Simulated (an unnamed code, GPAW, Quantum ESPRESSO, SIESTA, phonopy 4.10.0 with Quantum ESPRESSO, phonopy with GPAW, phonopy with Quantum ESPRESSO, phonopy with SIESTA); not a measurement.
## BeBi3 (Pm-3m): zone-centre modes from displaced atoms

Aim: the zone-centre modes of BeBi3 (Pm-3m) from the forces on displaced atoms, in more than one program.

Calculated with Quantum ESPRESSO 7.5; DFT LDA, scalar-relativistic, plane waves, JTH PAW pseudopotentials (first level).

The structure was built from a prototype and need not be the compound's stable phase.

## Step 1: The starting structure

Symmetry: Pm-3m, No. 221, cubic system. Conventional cell: a = 4.446 Å, b = 4.446 Å, c = 4.446 Å, α = 90.00°, β = 90.00°, γ = 90.00°. Be has 12 Bi at 3.14 Å nearest. Nearest to Bi lie 8 Bi at 3.14 Å and 4 Be at 3.14 Å. Farther neighbours are not listed.

## Step 2: A first look

A cheap run with smearing and empty bands tells whether the crystal has a gap, which sets the smearing width and the k meshes later on.

This step: DFT LDA, scalar-relativistic, plane waves, PAW; PAW set soft_1 (unnamed code).

Input file input.yaml:

```yaml
crystal:
  lattice:
    - [4.44566, 0.0, 0.0]
    - [0.0, 4.44566, 0.0]
    - [0.0, 0.0, 4.44566]
  atoms:
    - { symbol: Be, position: [0.0, 0.0, 0.0] }
    - { symbol: Bi, position: [0.5, 0.5, 0.0] }
    - { symbol: Bi, position: [0.5, 0.0, 0.5] }
    - { symbol: Bi, position: [0.0, 0.5, 0.5] }
kpoints:
  mp_grid: { grid: [4, 4, 4] }
hamiltonian:
  xc: lda
  pseudopotentials: { kind: paw, paw: { folder: soft_1 }, xc_functional: pbe }
scf:
  occupations: { method: gaussian, width: 0.1 }
output:
  forces: true
  stress: true
  eigenvalues: true
```

Launch:

```console
> dft run input.yaml --threads 4 --pin off --max-ram 9216MiB --backend cpu --events-out ev --progress --plain --runs-dir out
```

Numbers of over 12 decimals in the logs are rounded to 6 here.

The program printed:

```text
Engine: dft, aarch64-unknown-linux-gnu
Pseudopotentials: kind: paw
Pseudopotential: Be, paw, valence charge 2, recommended cutoff 420 eV (normal), soft_1/Be.paw
Pseudopotential: Bi, paw, valence charge 15, recommended cutoff 420 eV (normal), soft_1/Bi.paw
Functional definition: SPW92
  exchange = slater_x
  correlation = pw_c
Crystal: 4 atoms, lattice volume = 87.864 Å³
Basis set: ecut = 420 eV, 1743 PW (Γ)
Bands: 29, of which v1, the nominal top of the filled ones, is band 24 counted from 1 (23 counted from 0)
Symmetry: 48 space group operations
Space group: Pm-3m (ITA 221), of the structure as read, at distance tolerance 4.4e-5 Å
k-points: 10 of 64
Non-local potential: Be, projectors of the file, l = 0: 2, l = 1: 2, l = 2: 1
Non-local potential: Bi, projectors of the file, l = 0: 2, l = 1: 2, l = 2: 2, l = 3: 1
PAW form: soft (Blöchl's): semilocal exchange-correlation on the pseudo side does not see the compensation charge
[...]
Σ components = -36348.479436   (vs F -36348.479436, Δ=0.00e0)
--- Forces (eV/Å), atoms counted from 1 ---
  atom   1  Be    -0.00000000     0.00000000    -0.00000000
  atom   2  Bi     0.00000000    -0.00000000    -0.00000000
  atom   3  Bi     0.00000000    -0.00000000    -0.00000000
  atom   4  Bi     0.00000000    -0.00000000     0.00000000
  max |Σ_I F_I| component: 8.92e-29 eV/Å
--- Stress (GPa, compression-positive) ---
       14.968437       0.000000      -0.000000
       -0.000000      14.968437       0.000000
        0.000000       0.000000      14.968437
  P = ⅓ Tr σ = 14.9684 GPa (149.684 kbar)
--- Band table (eV; the first three rows and the last of 10) ---
  k-point 0: bands = [... 20 lower, 8.6123, 12.2265, 15.1221, 15.1221, 15.1221, 15.7142, 15.7142, 15.7142, ... 1 higher]
  k-point 1: bands = [... 20 lower, 9.8893, 13.6134, 13.6245, 13.6245, 13.7132, 14.3603, 16.0321, 16.0321, ... 1 higher]
  k-point 2: bands = [... 20 lower, 10.7881, 11.8161, 11.8161, 12.7933, 12.9819, 16.7325, 17.2114, 17.2114, ... 1 higher]
  k-point 9: bands = [... 20 lower, 7.9665, 7.9665, 11.2990, 19.0696, 19.0696, 19.6874, 19.6874, 19.6874, ... 1 higher]
[key lines of the parts left out:]
SCF converged after 7 iterations
Free energy (F): -36348.479436 eV
Fermi energy:    13.760747 eV
```

The job ended after 0.99 s (4 threads of Arm Neoverse V2, shared host; peak memory 0.31 GiB; 2 s of CPU time).

Worked out from the results:

```yaml
pressure: 14.97 GPa
volume_per_atom: 21.97 Å³
gap_on_the_k_mesh: 0 eV
```

No gap opens on this mesh, so smearing is kept; the start stands at 15 GPa.

## Step 3: The level's own cell, Quantum ESPRESSO LDA

A level has its own equilibrium cell, which is sought here; levels that aren't relaxed below take the first one's cell. Plane waves with JTH PAW potentials: the basis doesn't move with the atoms and converges with the cutoff.

This step: DFT LDA, scalar-relativistic, plane waves, JTH PAW pseudopotentials (Quantum ESPRESSO 7.5).

Input file relax.py:

```python
import os
import numpy as np
from ase.io import read, write
from ase.calculators.espresso import Espresso, EspressoProfile
from ase.constraints import FixSymmetry
from ase.optimize import BFGS
from ase.filters import FrechetCellFilter

def calculator(label):
    return Espresso(profile=EspressoProfile(command='mpirun -n 4 pw.x -nk 4', pseudo_dir=os.path.abspath('pseudo')), directory=label,
                    pseudopotentials={'Be': 'Be.upf', 'Bi': 'Bi.upf'}, kpts=(10, 10, 10),
                    input_data=dict(ecutwfc=68.0, ecutrho=340.0, occupations='smearing', smearing='fd', degauss=0.00735, conv_thr=1e-10,
                                    mixing_beta=0.7, electron_maxstep=200, tprnfor=True, tstress=True))

atoms = read('POSCAR')
atoms.set_constraint(FixSymmetry(atoms, symprec=1e-3))
atoms.calc = calculator('relax')
opt = BFGS(FrechetCellFilter(atoms), trajectory='relax.traj')
if not opt.run(fmax=0.002, steps=80):
    raise RuntimeError('relaxation not converged')
print('cell', atoms.cell.cellpar().round(4), 'volume per atom', round(atoms.get_volume() / len(atoms), 4))
```

Input file POSCAR:

```
Be Bi
 1.0000000000000000
     4.4456600000000002    0.0000000000000000    0.0000000000000000
     0.0000000000000000    4.4456600000000002    0.0000000000000000
     0.0000000000000000    0.0000000000000000    4.4456600000000002
 Be  Bi 
   1   3
Direct
  0.0000000000000000  0.0000000000000000  0.0000000000000000
  0.5000000000000000  0.5000000000000000  0.0000000000000000
  0.5000000000000000  0.0000000000000000  0.5000000000000000
  0.0000000000000000  0.5000000000000000  0.5000000000000000
```

Launch:

```console
> python relax.py
```

The program printed:

```text
[clock times left out]
Step          Energy          fmax
BFGS:    0   -36459.671375        2.025124
BFGS:    1   -36459.834574        1.712323
BFGS:    2   -36460.292377        0.256586
BFGS:    3   -36460.305782        0.040695
BFGS:    4   -36460.306313        0.000238
cell [ 4.6976  4.6976  4.6976 90.     90.     90.    ] volume per atom 25.9157
```

Step by step:

```csv
step,energy less that of the first step (eV),volume (Å³)
1,0.0000,87.86
2,-0.1632,89.79
3,-0.6210,101.12
4,-0.6344,103.25
5,-0.6349,103.66
```

```csv
"conventional cell, symmetrised",before,after,change
a (Å),4.446,4.698,+5.7 %
b (Å),4.446,4.698,+5.7 %
c (Å),4.446,4.698,+5.7 %
volume (Å³/atom),21.97,25.92,+18.0 %
```

The relaxed structure:

```
Be Bi
1.0
     4.69758    0.00000    0.00000
     0.00000    4.69758    0.00000
     0.00000    0.00000    4.69758
Be Bi
1 3
Direct
  0.00000 0.00000 0.00000
  0.50000 0.50000 0.00000
  0.50000 0.00000 0.50000
  0.00000 0.50000 0.50000
```

Numbers from this step:

| Property | Result |
| --- | --- |
| volume per atom | 25.92 Å³ |

The cutoff is raised for this step, since the stress converges more slowly than the forces and a low one would shrink the cell.

## Step 4: Displaced cells, Quantum ESPRESSO LDA (own cell)

At the zone centre all cells move alike, so single atoms of the unit cell are moved, by 0.02 Å along the few directions that symmetry leaves unlike.

Input file forces.py:

```python
import os
import numpy as np
from ase.io import read, write
from ase.calculators.espresso import Espresso, EspressoProfile
from glob import glob

def calculator(label):
    return Espresso(profile=EspressoProfile(command='mpirun -n 4 pw.x -nk 4', pseudo_dir=os.path.abspath('pseudo')), directory=label,
                    pseudopotentials={'Be': 'Be.upf', 'Bi': 'Bi.upf'}, kpts=(10, 10, 10),
                    input_data=dict(ecutwfc=50.0, ecutrho=250.0, occupations='smearing', smearing='fd', degauss=0.00735, conv_thr=1e-10,
                                    mixing_beta=0.7, electron_maxstep=200, tprnfor=True, tstress=False))

forces = []
for name in sorted(glob('POSCAR-*')):
    atoms = read(name, format='vasp')
    atoms.calc = calculator(name.replace('POSCAR', 'disp'))
    forces.append(atoms.get_forces())
    print(name, 'energy', round(atoms.get_potential_energy(), 6), 'eV  largest force', round(float(abs(forces[-1]).max()), 5), 'eV/A', flush=True)
np.save('forces.npy', np.array(forces))
```

Input file POSCAR:

```
Be Bi
 1.0000000000000000
     4.6975784999999961    0.0000000000000000    0.0000000000000000
     0.0000000000000000    4.6975784999999961    0.0000000000000000
     0.0000000000000000    0.0000000000000000    4.6975784999999961
 Be  Bi 
   1   3
Direct
  0.0000000000000000  0.0000000000000000  0.0000000000000000
  0.5000000000000000  0.5000000000000000  0.0000000000000000
  0.5000000000000000  0.0000000000000000  0.5000000000000000
  0.0000000000000000  0.5000000000000000  0.5000000000000000
```

Input file displace.py:

```python
import phonopy
from phonopy.interface.calculator import read_crystal_structure, write_supercells_with_displacements

cell, info = read_crystal_structure('POSCAR', interface_mode='vasp')
ph = phonopy.Phonopy(cell, supercell_matrix=[1, 1, 1], primitive_matrix='P')
ph.generate_displacements(distance=0.02)
write_supercells_with_displacements('vasp', ph.supercell, ph.supercells_with_displacements)
ph.save('phonopy_disp.yaml')
print(len(ph.supercells_with_displacements), 'displaced supercells of', len(ph.supercell), 'atoms')
```

Launch:

```console
> python displace.py
> python forces.py
```

The program printed:

```text
POSCAR-001 energy -36460.225142 eV  largest force 0.01858 eV/A
POSCAR-002 energy -36460.224532 eV  largest force 0.0559 eV/A
```

The largest force components lie between 0.019 and 0.056 eV/Å. The forces are taken at 50 Ry, well under the cutoff of the relaxation, so they carry a larger basis error.

## Step 5: Force constants by phonopy, Quantum ESPRESSO LDA (own cell)

Forces over shifts give the constants, symmetry fills in the rest, and the drift of the forces is removed so that the acoustic modes vanish at Γ.

Input file phonons.py:

```python
import numpy as np
import phonopy

ph = phonopy.load('phonopy_disp.yaml', produce_fc=False, is_nac=False)
f = np.load('forces.npy')
ph.forces = f - f.mean(axis=1, keepdims=True)
ph.produce_force_constants()
ph.symmetrize_force_constants()
ph.run_qpoints([[0, 0, 0]])
print('THz', np.round(ph.qpoints.frequencies[0], 3))
ph.set_irreps([0, 0, 0], degeneracy_tolerance=0.05)
ph.show_irreps()
```

Launch:

```console
> python phonons.py
```

The program printed:

```text
THz [-5.081 -5.081 -5.081 -1.305 -1.305 -1.305  0.     0.     0.     2.703
  2.703  2.703]

-------------------------------
  Irreducible representations
-------------------------------
q-point: [0. 0. 0.]
Point group: m-3m
Point group at q-point: m-3m

Original rotation matrices:

     1         2         3         4         5         6
 --------  --------  --------  --------  --------  --------
  1  0  0  -1  0  0   0 -1  0   0  1  0  -1  0  0   1  0  0
  0  1  0   0 -1  0   1  0  0  -1  0  0   0 -1  0   0  1  0
  0  0  1   0  0 -1   0  0  1   0  0 -1   0  0  1   0  0 -1

     7         8         9        10        11        12
 --------  --------  --------  --------  --------  --------
  0  1  0   0 -1  0   1  0  0  -1  0  0   0 -1  0   0  1  0
 -1  0  0   1  0  0   0 -1  0   0  1  0  -1  0  0   1  0  0
  0  0  1   0  0 -1   0  0 -1   0  0  1   0  0 -1   0  0  1

    13        14        15        16        17        18
 --------  --------  --------  --------  --------  --------
 -1  0  0   1  0  0   0  1  0   0 -1  0   0  0  1   0  0 -1
  0  1  0   0 -1  0   1  0  0  -1  0  0   1  0  0  -1  0  0
  0  0 -1   0  0  1   0  0 -1   0  0  1   0  1  0   0 -1  0

    19        20        21        22        23        24
 --------  --------  --------  --------  --------  --------
  0  0  1   0  0 -1   0  0  1   0  0 -1   0  0  1   0  0 -1
  0 -1  0   0  1  0  -1  0  0   1  0  0   0  1  0   0 -1  0
  1  0  0  -1  0  0   0 -1  0   0  1  0  -1  0  0   1  0  0

    25        26        27        28        29        30
 --------  --------  --------  --------  --------  --------
  0  0 -1   0  0  1   0  0 -1   0  0  1   0  0 -1   0  0  1
  1  0  0  -1  0  0   0 -1  0   0  1  0  -1  0  0   1  0  0
  0 -1  0   0  1  0  -1  0  0   1  0  0   0  1  0   0 -1  0

    31        32        33        34        35        36
 --------  --------  --------  --------  --------  --------
  0  0 -1   0  0  1   0  1  0   0 -1  0   1  0  0  -1  0  0
[...]
37        38        39        40        41        42
 --------  --------  --------  --------  --------  --------
[...]
43        44        45        46        47        48
 --------  --------  --------  --------  --------  --------
[...]
Transformation matrix:

 1.000  0.000  0.000
 0.000  1.000  0.000
 0.000  0.000  1.000

Rotation matrices after transformation matrix:

     E         i        C4        S4       C4^2       sgh
 --------  --------  --------  --------  --------  --------
[...]
C4        S4       C4^2       sgh       C2        sgd
 --------  --------  --------  --------  --------  --------
[...]
C4^2       sgh       C2        sgd       C3        S6
 --------  --------  --------  --------  --------  --------
[...]
C2        sgd       C3        S6        C4        S4
 --------  --------  --------  --------  --------  --------
[...]
C3        S6        C2        sgd       C3        S6
 --------  --------  --------  --------  --------  --------
[...]
C4        S4        C3        S6        C4        S4
 --------  --------  --------  --------  --------  --------
[...]
0  1  0   0 -1  0   0  0  1   0  0 -1   0  0  1   0  0 -1
  1  0  0  -1  0  0   1  0  0  -1  0  0   0 -1  0   0  1  0

    C3        S6        C2        sgd       C3        S6
 --------  --------  --------  --------  --------  --------
  0 -1  0   0  1  0  -1  0  0   1  0  0   0 -1  0   0  1  0
  0  0  1   0  0 -1   0  0  1   0  0 -1   0  0 -1   0  0  1
 -1  0  0   1  0  0   0  1  0   0 -1  0   1  0  0  -1  0  0

    C2        sgd       C3        S6        C4        S4
 --------  --------  --------  --------  --------  --------
 -1  0  0   1  0  0   0  1  0   0 -1  0   1  0  0  -1  0  0
  0  0 -1   0  0  1   0  0 -1   0  0  1   0  0 -1   0  0  1
  0 -1  0   0  1  0  -1  0  0   1  0  0   0  1  0   0 -1  0

Character table:

  1 (  -5.081): T1u
    ( 3,   0.0) ( 3, 180.0) ( 1,   0.0) ( 1, 180.0) ( 1, 180.0) ( 1,   0.0)
    ( 1,   0.0) ( 1, 180.0) ( 1, 180.0) ( 1,   0.0) ( 1, 180.0) ( 1,   0.0)
    ( 1, 180.0) ( 1,   0.0) ( 1, 180.0) ( 1,   0.0) ( 0,   0.0) ( 0,   0.0)
    ( 1, 180.0) ( 1,   0.0) ( 0,   0.0) ( 0,   0.0) ( 1,   0.0) ( 1, 180.0)
    ( 0,   0.0) ( 0,   0.0) ( 1, 180.0) ( 1,   0.0) ( 0,   0.0) ( 0,   0.0)
    ( 1,   0.0) ( 1, 180.0) ( 0,   0.0) ( 0,   0.0) ( 1,   0.0) ( 1, 180.0)
    ( 0,   0.0) ( 0,   0.0) ( 1, 180.0) ( 1,   0.0) ( 0,   0.0) ( 0,   0.0)
    ( 1, 180.0) ( 1,   0.0) ( 0,   0.0) ( 0,   0.0) ( 1,   0.0) ( 1, 180.0)

  4 (  -1.305): T2u
    ( 3,   0.0) ( 3, 180.0) ( 1, 180.0) ( 1,   0.0) ( 1, 180.0) ( 1,   0.0)
    ( 1, 180.0) ( 1,   0.0) ( 1, 180.0) ( 1,   0.0) ( 1,   0.0) ( 1, 180.0)
    ( 1, 180.0) ( 1,   0.0) ( 1,   0.0) ( 1, 180.0) ( 0,   0.0) ( 0,   0.0)
    ( 1,   0.0) ( 1, 180.0) ( 0,   0.0) ( 0,   0.0) ( 1, 180.0) ( 1,   0.0)
    ( 0,   0.0) ( 0,   0.0) ( 1,   0.0) ( 1, 180.0) ( 0,   0.0) ( 0,   0.0)
    ( 1, 180.0) ( 1,   0.0) ( 0,   0.0) ( 0,   0.0) ( 1, 180.0) ( 1,   0.0)
    ( 0,   0.0) ( 0,   0.0) ( 1,   0.0) ( 1, 180.0) ( 0,   0.0) ( 0,   0.0)
    ( 1,   0.0) ( 1, 180.0) ( 0,   0.0) ( 0,   0.0) ( 1, 180.0) ( 1,   0.0)

  7 (  -0.000): T1u
[...]
10 (   2.703): T1u
    ( 3,   0.0) ( 3, 180.0) ( 1,   0.0) ( 1, 180.0) ( 1, 180.0) ( 1,   0.0)
    ( 1,   0.0) ( 1, 180.0) ( 1, 180.0) ( 1,   0.0) ( 1, 180.0) ( 1,   0.0)
    ( 1, 180.0) ( 1,   0.0) ( 1, 180.0) ( 1,   0.0) ( 0,   0.0) ( 0,   0.0)
    ( 1, 180.0) ( 1,   0.0) ( 0,   0.0) ( 0,   0.0) ( 1,   0.0) ( 1, 180.0)
    ( 0,   0.0) ( 0,   0.0) ( 1, 180.0) ( 1,   0.0) ( 0,   0.0) ( 0,   0.0)
    ( 1,   0.0) ( 1, 180.0) ( 0,   0.0) ( 0,   0.0) ( 1,   0.0) ( 1, 180.0)
    ( 0,   0.0) ( 0,   0.0) ( 1, 180.0) ( 1,   0.0) ( 0,   0.0) ( 0,   0.0)
    ( 1, 180.0) ( 1,   0.0) ( 0,   0.0) ( 0,   0.0) ( 1,   0.0) ( 1, 180.0)
```

Numbers from this step:

```
highest optical zone-centre mode (no LO-TO term) : 90.18 cm⁻¹
lowest optical zone-centre mode                  : -169.5 cm⁻¹
```

No LO-TO term; unit eigenvectors of the mass-weighted matrix. The modes at Γ (shares of kinetic energy by element, %) (negative means imaginary):

```csv
mode,frequency (cm⁻¹),symmetry,Be %,Bi %
1,-169.5,T1u,98,2
2,-169.5,T1u,98,2
3,-169.5,T1u,98,2
4,-43.5,T2u,0,100
5,-43.5,T2u,0,100
6,-43.5,T2u,0,100
7,0.0,T1u,1,99
8,0.0,T1u,1,99
9,0.0,T1u,1,99
10,90.2,T1u,0,100
11,90.2,T1u,0,100
12,90.2,T1u,0,100
```

Displacements in mode 1 (-169.5 cm⁻¹), the largest set to 1:
```
Be1  0.00  1.00 -0.01
Bi2  0.00 -0.01  0.00
Bi3  0.00 -0.02  0.00
Bi4  0.00 -0.01  0.00
```

Displacements in mode 10 (90.2 cm⁻¹), the largest set to 1:
```
Be1  0.01  0.10  0.20
Bi2 -0.02 -0.25  1.00
Bi3 -0.02  0.50 -0.50
Bi4  0.05 -0.25 -0.50
```

The lowest optical mode at Γ is imaginary, 169i cm⁻¹.

## Step 6: Displaced cells, SIESTA LDA DZP

Strictly confined atomic orbitals (DZP) keep the basis small; forces then carry an error of the basis and a ripple from the real-space grid.

This step: DFT LDA, numerical atomic orbitals (DZP), PseudoDojo norm-conserving pseudopotentials converted to PSML (SIESTA 5.4.2).

Input file forces.py:

```python
import os
import numpy as np
from ase.io import read, write
from ase.units import Rydberg
from ase.calculators.siesta import Siesta
from ase.calculators.siesta.parameters import Species
from glob import glob

def calculator(label):
    return Siesta(label='siesta', directory=label, command='mpirun -n 4 siesta < PREFIX.fdf > PREFIX.out', xc='PW92', basis_set='DZP',
                  energy_shift=0.01 * Rydberg, mesh_cutoff=800 * Rydberg, spin='non-polarized', pseudo_path=os.path.abspath('pseudo'), symlink_pseudos=True,
                  species=[Species(symbol=e, basis_set='DZP', pseudopotential=e + '.psml') for e in ['Be', 'Bi']],
                  fdf_arguments={'kgrid.MonkhorstPack': ['10 0 0 0.0', '0 10 0 0.0', '0 0 10 0.0'], 'SCF.DM.Tolerance': 1e-6, 'MaxSCFIterations': 200, 'SCF.MustConverge': True,
                                 'ElectronicTemperature': '0.1 eV', 'SCF.Mixer.Weight': 0.2, 'SCF.Mixer.History': 8, 'Diag.ParallelOverK': True, 'PAO.Polarization.NonPerturbative': True,
                                 'Grid.CellSampling': ['0.5 0.5 0.0', '0.5 0.0 0.5', '0.0 0.5 0.5']})

forces = []
for name in sorted(glob('POSCAR-*')):
    atoms = read(name, format='vasp')
    atoms.calc = calculator(name.replace('POSCAR', 'disp'))
    forces.append(atoms.get_forces())
    print(name, 'energy', round(atoms.get_potential_energy(), 6), 'eV  largest force', round(float(abs(forces[-1]).max()), 5), 'eV/A', flush=True)
np.save('forces.npy', np.array(forces))
```

POSCAR is that of step 4.

displace.py is that of step 4.

Launch:

```console
> python displace.py
> python forces.py
```

The program printed:

```text
POSCAR-001 energy -7057.478887 eV  largest force 0.02776 eV/A
POSCAR-002 energy -7057.47805 eV  largest force 0.07696 eV/A
```

Worked out from the results:

```yaml
net_force_left_over_by_displaced_cell: 4.20e-4, 3.00e-5 eV/Å
```

The largest force components lie between 0.028 and 0.077 eV/Å.

[end of part 1 of 2]

[Host names and launcher messages were left out of these logs when they were recorded.]

[Logs are printed without paths, hosts, clocks, repeated set-up lines and the standing remarks that a program may print on its own settings, such as how far it seeks lower states.]

[Hosts, paths, dates, database ids (printed as entryN), source tags and the programs' standing remarks are cut or masked in the printed files.]
